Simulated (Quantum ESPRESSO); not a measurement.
# GaN/Ga(1-x)Al(x)N (10-10) interfaces, on the lattice of GaN, stepped through the share x of Al, part 3 of 9

Aim: how the results for GaN/Ga(1-x)Al(x)N (10-10) interfaces, on the lattice of GaN change with the share x of Al.

Quantum ESPRESSO 7.5; plane-wave DFT, PBE, GBRV ultrasoft pseudopotentials.

So far. Step 2 (Relaxing cell and ions of the reference):  The last row is no step: it is a fresh SCF in the final cell with a new plane-wave basis, +0 meV from the row before.

### Step 5. Relaxing cell and ions, 0.25

What the set-up leaves free in this member is relaxed.

System of this step: Ga(1-x)Al(x)N, x = 1/4, ordered (10-10) cell. Symmetry: Pm, No. 6, monoclinic system. The conventional cell has a = 5.242 Å, b = 3.218 Å, c = 5.573 Å, α = 90.00°, β = 90.00°, γ = 90.00°. Nearest to Al lie 4 N at 1.97 to 1.98 Å. Nearest to N lie 3 Ga at 1.97 Å and 1 Al at 1.98 Å. Nearest to Ga lie 4 N at 1.97 to 1.98 Å. Nearest to N lie 2 Ga at 1.97 to 1.98 Å and 2 Al at 1.97 Å. N has 4 Ga at 1.97 to 1.98 Å nearest. Farther neighbours and most contacts between anions are not listed.

The input, m0.relax.in:

```
&control
  prefix = 'm0.relax'
  outdir = './out'
  pseudo_dir = './pseudo'
  nstep = 70
  forc_conv_thr = 0.0004
  calculation = 'vc-relax'
/
&system
  ibrav = 0
  nat = 8
  ntyp = 3
  ecutwfc = 48
  ecutrho = 240
  occupations = 'smearing'
  smearing = 'fd'
  degauss = 0.002
/
&electrons
  conv_thr = 1e-09
  mixing_beta = 0.4
  electron_maxstep = 120
/
&ions
/
&cell
  cell_dofree = 'z'
  press_conv_thr = 0.4
/
ATOMIC_SPECIES
  Al  26.9815  al_pbe_v1.uspp.F.UPF
  N   14.0070  n_pbe_v1.2.uspp.F.UPF
  Ga  69.7230  ga_pbe_v1.4.uspp.F.UPF
CELL_PARAMETERS angstrom
  3.21752206800000 0.00000000000000 0.00000000000000
  0.00000000000000 5.24166076800000 0.00000000000000
  0.00000000000000 0.00000000000000 5.57290628000000
ATOMIC_POSITIONS crystal
  Al  0.500000000000 0.500000000000 0.166666666700
  N   0.500000000000 0.877000000000 0.166666666700
  Ga  0.000000000000 0.000000000000 0.333333333300
  N   0.000000000000 0.377000000000 0.333333333300
  Ga  0.000000000000 0.500000000000 0.666666666700
  N   0.000000000000 0.877000000000 0.666666666700
  Ga  0.500000000000 0.000000000000 0.833333333300
  N   0.500000000000 0.377000000000 0.833333333300
K_POINTS automatic
  5 3 3 0 0 0
```

Started as:

```console
$ OMP_NUM_THREADS=1 mpirun -n 4 pw.x -nk 2 -in m0.relax.in > m0.relax.out
```

The log of the run:

```text
[banner, memory and clock lines left out]
Program PWSCF v.7.5 starts

          URL

     Message from routine setup:
     using ibrav=0 with symmetry is DISCOURAGED, use correct ibrav instead

     bravais-lattice index     =            0
     lattice parameter (alat)  =       6.0802  a.u.
     unit-cell volume          =     634.2621 (a.u.)^3
     number of atoms/cell      =            8
     number of atomic types    =            3
     number of electrons       =        80.00
     number of Kohn-Sham states=           48
     kinetic-energy cutoff     =      48.0000  Ry
     charge density cutoff     =     240.0000  Ry
     scf convergence threshold =      1.0E-09
     mixing beta               =       0.4000
     number of iterations used =            8  plain     mixing
     energy convergence thresh.=      1.0E-04
     force convergence thresh. =      4.0E-04
     press convergence thresh. =      4.0E-01
     Exchange-correlation=  SLA  PW   PBX  PBC
                           (   1   4   3   4   0   0   0)
     nstep                     =           70

     celldm(1)=   6.080236  celldm(2)=   0.000000  celldm(3)=   0.000000
     celldm(4)=   0.000000  celldm(5)=   0.000000  celldm(6)=   0.000000

     crystal axes: (cart. coord. in units of alat)
               a(1) = (   1.000000   0.000000   0.000000 )
               a(2) = (   0.000000   1.629099   0.000000 )
               a(3) = (   0.000000   0.000000   1.732049 )

     reciprocal axes: (cart. coord. in units 2 pi/alat)
               b(1) = (  1.000000  0.000000  0.000000 )
               b(2) = (  0.000000  0.613836  0.000000 )
               b(3) = (  0.000000  0.000000  0.577351 )

     PseudoPot. # 1 for Al read from file:
     ./pseudo/al_pbe_v1.uspp.F.UPF
     Pseudo is Ultrasoft + core correction, Zval =  3.0
     Generated by new atomic code, or converted to UPF format
     Using radial grid of  893 points,  3 beta functions with:
                l(1) =   0
                l(2) =   1
                l(3) =   2
     Q(r) pseudized with  8 coefficients,  rinner =    0.900   0.900   0.900
                                                       0.900   0.900

     PseudoPot. # 2 for N  read from file:
     ./pseudo/n_pbe_v1.2.uspp.F.UPF
     Pseudo is Ultrasoft + core correction, Zval =  5.0
     Generated by new atomic code, or converted to UPF format
     Using radial grid of  729 points,  4 beta functions with:
                l(1) =   0
                l(2) =   0
                l(3) =   1
                l(4) =   1
     Q(r) pseudized with  8 coefficients,  rinner =    0.900   0.900   0.900

     PseudoPot. # 3 for Ga read from file:
     ./pseudo/ga_pbe_v1.4.uspp.F.UPF
     Pseudo is Ultrasoft + core correction, Zval = 19.0
     Generated by new atomic code, or converted to UPF format
     Using radial grid of  871 points,  6 beta functions with:
                l(1) =   0
                l(2) =   0
                l(3) =   1
                l(4) =   1
                l(5) =   2
                l(6) =   2
     Q(r) pseudized with  8 coefficients,  rinner =    1.250   1.250   1.250
                                                       1.250   1.250

     atomic species   valence    mass     pseudopotential
     Al                3.00    26.98150     Al( 1.00)
     N                 5.00    14.00700     N ( 1.00)
     Ga               19.00    69.72300     Ga( 1.00)

      2 Sym. Ops. (no inversion) found

   Cartesian axes

     site n.     atom                  positions (alat units)
         1        Al     tau(   1) = (   0.5000000   0.8145493   0.2886749  )
         2        N      tau(   2) = (   0.5000000   1.4287195   0.2886749  )
         3        Ga     tau(   3) = (   0.0000000   0.0000000   0.5773497  )
         4        N      tau(   4) = (   0.0000000   0.6141702   0.5773497  )
         5        Ga     tau(   5) = (   0.0000000   0.8145493   1.1546994  )
         6        N      tau(   6) = (   0.0000000   1.4287195   1.1546994  )
         7        Ga     tau(   7) = (   0.5000000   0.0000000   1.4433743  )
         8        N      tau(   8) = (   0.5000000   0.6141702   1.4433743  )

     number of k points=    15  Fermi-Dirac smearing, width (Ry)=  0.0020
                       cart. coord. in units 2pi/alat
        k(    1) = (   0.0000000   0.0000000   0.0000000), wk =   0.0444444
        k(    2) = (   0.0000000   0.0000000   0.1924503), wk =   0.0888889
        k(    3) = (   0.0000000   0.2046121   0.0000000), wk =   0.0888889
        k(    4) = (   0.0000000   0.2046121   0.1924503), wk =   0.0888889
        k(    5) = (   0.2000000   0.0000000   0.0000000), wk =   0.0888889
        k(    6) = (   0.2000000   0.0000000   0.1924503), wk =   0.1777778
        k(    7) = (   0.2000000   0.2046121   0.0000000), wk =   0.1777778
        k(    8) = (   0.2000000   0.2046121   0.1924503), wk =   0.1777778
        k(    9) = (   0.4000000   0.0000000   0.0000000), wk =   0.0888889
        k(   10) = (   0.4000000   0.0000000   0.1924503), wk =   0.1777778
        k(   11) = (   0.4000000   0.2046121   0.0000000), wk =   0.1777778
        k(   12) = (   0.4000000   0.2046121   0.1924503), wk =   0.1777778
        k(   13) = (   0.0000000   0.2046121  -0.1924503), wk =   0.0888889
        k(   14) = (  -0.2000000   0.2046121  -0.1924503), wk =   0.1777778
        k(   15) = (  -0.4000000   0.2046121  -0.1924503), wk =   0.1777778

     Dense  grid:    39795 G-vectors     FFT dimensions: (  30,  50,  54)

     Smooth grid:    28543 G-vectors     FFT dimensions: (  27,  45,  48)

     Initial potential from superposition of free atoms

     starting charge      76.9975, renormalised to      80.0000
     Starting wfcs are   56 randomized atomic wfcs

     per-process dynamical memory:    40.0 Mb

     Self-consistent Calculation

     iteration #  1     ecut=    48.00 Ry     beta= 0.40
     Davidson diagonalization with overlap
     ethr =  1.00E-02,  avg # of iterations =  2.6

     total energy              =   -1329.27518610 Ry
     estimated scf accuracy    <      13.03196401 Ry

     iteration #  2     ecut=    48.00 Ry     beta= 0.40
     Davidson diagonalization with overlap
     ethr =  1.00E-02,  avg # of iterations =  2.0

     total energy              =   -1333.60256760 Ry
     estimated scf accuracy    <       0.97638520 Ry

     iteration #  3     ecut=    48.00 Ry     beta= 0.40
     Davidson diagonalization with overlap
     ethr =  1.22E-03,  avg # of iterations =  2.7

     total energy              =   -1333.68228495 Ry
     estimated scf accuracy    <       0.08550692 Ry

[...]
-3.0297  -2.4724  -2.2384  -1.8885   3.6465   3.8808   4.2714   4.9387
     5.2348   6.2839   6.7219   6.8140   7.5368   7.6410   8.0095   8.4067
    14.8571  15.4938  15.6346  15.9246  16.6769  17.1825  17.4049  17.6768

          k = 0.4000 0.2046 0.1948 (  3557 PWs)   bands (ev):

   -83.2031 -83.1994 -83.1967 -83.1595 -83.1568 -83.1559 -83.1314 -83.1267
   -83.1252  -5.2358  -5.1021  -4.9557  -4.6564  -3.7503  -3.7181  -3.6963
    -3.6723  -3.6385  -3.6282  -3.5925  -3.5721  -3.5626  -3.5038  -3.4876
    -2.8983  -2.5308  -2.2379  -2.0375   3.2259   3.5304   3.8587   4.4082
     6.3623   6.6025   7.2861   7.3724   7.5202   8.0904   8.1996   8.3071
    13.7948  14.2529  14.9603  15.3943  16.4700  17.0896  17.4012  18.3448

          k = 0.0000 0.2046-0.1948 (  3574 PWs)   bands (ev):

   -83.2032 -83.1990 -83.1968 -83.1595 -83.1569 -83.1556 -83.1315 -83.1268
   -83.1248  -5.5718  -5.2685  -5.0953  -4.8475  -3.7653  -3.7538  -3.7282
    -3.7191  -3.6821  -3.6703  -3.6151  -3.5679  -3.5619  -3.5421  -3.5301
    -3.4887  -3.1114  -2.9208  -2.4099   3.9227   4.4005   4.9496   6.4623
     6.7592   7.4771   7.5439   8.1968   8.2114   8.3936   8.6007   8.9079
    13.8317  14.1686  14.9674  15.2931  16.8864  17.1304  17.4140  18.3270

          k =-0.2000 0.2046-0.1948 (  3563 PWs)   bands (ev):

   -83.2031 -83.1991 -83.1967 -83.1595 -83.1568 -83.1556 -83.1314 -83.1268
   -83.1249  -5.4151  -5.2024  -5.0291  -4.7776  -3.7476  -3.7252  -3.7178
    -3.6913  -3.6817  -3.6361  -3.6079  -3.5969  -3.5728  -3.5302  -3.5142
    -3.4064  -2.8857  -2.7304  -2.2329   3.9377   4.3171   4.7373   5.9496
     6.4787   6.7766   6.8655   7.3679   7.9170   8.2812   8.4130   8.6601
    14.2476  14.9713  15.4582  15.7795  16.8143  17.1003  17.3646  18.2151

          k =-0.4000 0.2046-0.1948 (  3557 PWs)   bands (ev):

   -83.2031 -83.1994 -83.1967 -83.1594 -83.1568 -83.1559 -83.1314 -83.1267
   -83.1252  -5.2333  -5.1002  -4.9585  -4.6574  -3.7472  -3.7219  -3.6882
    -3.6746  -3.6388  -3.6351  -3.6015  -3.5641  -3.5564  -3.5019  -3.4910
    -2.9339  -2.4752  -2.2697  -2.0241   3.2212   3.4943   3.8513   4.4663
     6.3748   6.6121   7.2305   7.4289   7.5180   8.0501   8.1749   8.3151
    13.8589  14.2935  14.8299  15.4033  16.6438  17.0267  17.4232  18.3618

     the Fermi energy is    10.7421 ev

!    total energy              =   -1333.69871029 Ry
     estimated scf accuracy    <          4.2E-12 Ry
     smearing contrib. (-TS)   =      -0.00000000 Ry
     internal energy E=F+TS    =   -1333.69871029 Ry

     The total energy is F=E-TS. E is the sum of the following terms:
     one-electron contribution =   -1130.51062970 Ry
     hartree contribution      =     606.04752688 Ry
     xc contribution           =    -171.96193621 Ry
     ewald contribution        =    -637.27367126 Ry

     convergence has been achieved in   7 iterations

     Forces acting on atoms (cartesian axes, Ry/au):

     atom    1 type  1   force =     0.00000000   -0.00019235   -0.00007994
     atom    2 type  2   force =     0.00000000   -0.00026140   -0.00003960
     atom    3 type  3   force =     0.00000000   -0.00013973    0.00032568
     atom    4 type  2   force =     0.00000000    0.00012836   -0.00007536
     atom    5 type  3   force =     0.00000000    0.00024332   -0.00017525
     atom    6 type  2   force =     0.00000000   -0.00017417    0.00032124
     atom    7 type  3   force =     0.00000000    0.00019094   -0.00001649
     atom    8 type  2   force =     0.00000000    0.00020503   -0.00026027

     Total force =     0.000794     Total SCF correction =     0.000018

     Computing stress (Cartesian axis) and pressure

          total   stress  (Ry/bohr**3)                   (kbar)     P=      -19.82
  -0.00016653   0.00000000   0.00000000          -24.50        0.00        0.00
   0.00000000  -0.00024014   0.00000528            0.00      -35.33        0.78
   0.00000000   0.00000528   0.00000246            0.00        0.78        0.36

     Energy error            =      1.6E-06 Ry
     Gradient error          =      3.3E-04 Ry/Bohr
     Cell gradient error     =      3.6E-01 kbar

     bfgs converged in   8 scf cycles and   7 bfgs steps
     (criteria: energy <  1.0E-04 Ry, force <  4.0E-04 Ry/Bohr, cell <  4.0E-01 kbar)

     End of BFGS Geometry Optimization

     Final enthalpy           =   -1333.6987102933 Ry

     File ./out/m0.relax.bfgs deleted, as requested
Begin final coordinates
     new unit-cell volume =    626.59834 a.u.^3 (    92.85229 Ang^3 )
     density =      5.22522 g/cm^3

CELL_PARAMETERS (angstrom)
   3.217522068   0.000000000   0.000000000
   0.000000000   5.241660768   0.000000000
   0.000000000   0.000000000   5.505568810

ATOMIC_POSITIONS (crystal)
Al               0.5000000000        0.4996243367        0.1676671669
N                0.5000000000        0.8664168725        0.1682725149
Ga               0.0000000000        0.0008964196        0.3307776770
N                0.0000000000        0.3819606843        0.3242817126
Ga               0.0000000000        0.5002515701        0.6668168184
N                0.0000000000        0.8786932188        0.6670836526
Ga               0.5000000000        0.0008005900        0.8347751728
N                0.5000000000        0.3793563080        0.8403252849
End final coordinates

     XML data file

     Final scf calculation at the relaxed structure.
     The G-vectors are recalculated for the final unit cell
     Results may differ from those at the preceding step.

     bravais-lattice index     =            0
     lattice parameter (alat)  =       6.0802  a.u.
     unit-cell volume          =     626.5983 (a.u.)^3
     number of atoms/cell      =            8
     number of atomic types    =            3
     number of electrons       =        80.00
     number of Kohn-Sham states=           48
     kinetic-energy cutoff     =      48.0000  Ry
     charge density cutoff     =     240.0000  Ry
     scf convergence threshold =      1.0E-11
     mixing beta               =       0.4000
     number of iterations used =            8  plain     mixing
     press convergence thresh. =      4.0E-01
     Exchange-correlation=  SLA  PW   PBX  PBC
                           (   1   4   3   4   0   0   0)

     celldm(1)=   6.080236  celldm(2)=   0.000000  celldm(3)=   0.000000
     celldm(4)=   0.000000  celldm(5)=   0.000000  celldm(6)=   0.000000

     crystal axes: (cart. coord. in units of alat)
               a(1) = (   1.000000   0.000000   0.000000 )
               a(2) = (   0.000000   1.629099   0.000000 )
               a(3) = (   0.000000   0.000000   1.711121 )

     reciprocal axes: (cart. coord. in units 2 pi/alat)
               b(1) = (  1.000000  0.000000  0.000000 )
               b(2) = (  0.000000  0.613836  0.000000 )
               b(3) = (  0.000000  0.000000  0.584412 )

     PseudoPot. # 1 for Al read from file:
     ./pseudo/al_pbe_v1.uspp.F.UPF
     Pseudo is Ultrasoft + core correction, Zval =  3.0
     Generated by new atomic code, or converted to UPF format
     Using radial grid of  893 points,  3 beta functions with:
                l(1) =   0
                l(2) =   1
                l(3) =   2
     Q(r) pseudized with  8 coefficients,  rinner =    0.900   0.900   0.900
                                                       0.900   0.900

     PseudoPot. # 2 for N  read from file:
     ./pseudo/n_pbe_v1.2.uspp.F.UPF
     Pseudo is Ultrasoft + core correction, Zval =  5.0
     Generated by new atomic code, or converted to UPF format
     Using radial grid of  729 points,  4 beta functions with:
                l(1) =   0
                l(2) =   0
                l(3) =   1
                l(4) =   1
     Q(r) pseudized with  8 coefficients,  rinner =    0.900   0.900   0.900

     PseudoPot. # 3 for Ga read from file:
     ./pseudo/ga_pbe_v1.4.uspp.F.UPF
     Pseudo is Ultrasoft + core correction, Zval = 19.0
     Generated by new atomic code, or converted to UPF format
     Using radial grid of  871 points,  6 be
```

The job ended after 2.4 min (4 MPI ranks of Arm Neoverse V1, shared host; peak memory 0.41 GiB; 9.8 min of CPU time).

Relaxation path:

```tsv
step	energy less that of the first step (eV)	largest force (eV/Å)	volume (Å³)
1	0.0000	1.0825	93.99
2	-0.0570	0.6562	93.39
3	-0.0874	0.1842	92.79
4	-0.0889	0.0959	92.86
5	-0.0896	0.0325	92.89
6	-0.0897	0.0234	92.88
7	-0.0897	0.0140	92.86
8	-0.0898	0.0094	92.85
9	-0.0868	0.0094	92.85
```

```tsv
cell as run	before	after	change
a (Å)	3.218	3.218	+0.0 %
b (Å)	5.242	5.242	+0.0 %
c (Å)	5.573	5.506	-1.2 %
volume (Å³/atom)	11.75	11.61	-1.2 %
```

The atoms that moved most (Å, as changes of fractional coordinates times the final cell):

```tsv
atom	dx	dy	dz	length
N4	0.000	0.026	-0.050	0.056
N2	0.000	-0.055	0.009	0.056
N8	0.000	0.012	0.038	0.040
Ga3	0.000	0.005	-0.014	0.015
N6	0.000	0.009	0.002	0.009
Ga7	0.000	0.004	0.008	0.009
Al1	0.000	-0.002	0.006	0.006
```

 The last row is no step: it is a fresh SCF in the final cell with a new plane-wave basis, +3 meV from the row before.

Numbers from this step:

```
free energy  : -18145.8924 eV
Fermi energy : 10.12 eV
```

(Part 3 of 9 ends here.)

[Logs are printed without paths, hosts, clocks, repeated set-up lines and the standing remarks that a program may print on its own settings, such as how far it seeks lower states.]

[Hosts, paths, dates, database ids (printed as entryN), source tags and the programs' standing remarks are cut or masked in the printed files.]

[Maps of the electrostatic potential energy from the unnamed code leave out the sawtooth potential of an applied field or a dipole correction, so their vacuum need not be flat; planar profiles and work functions include it.]
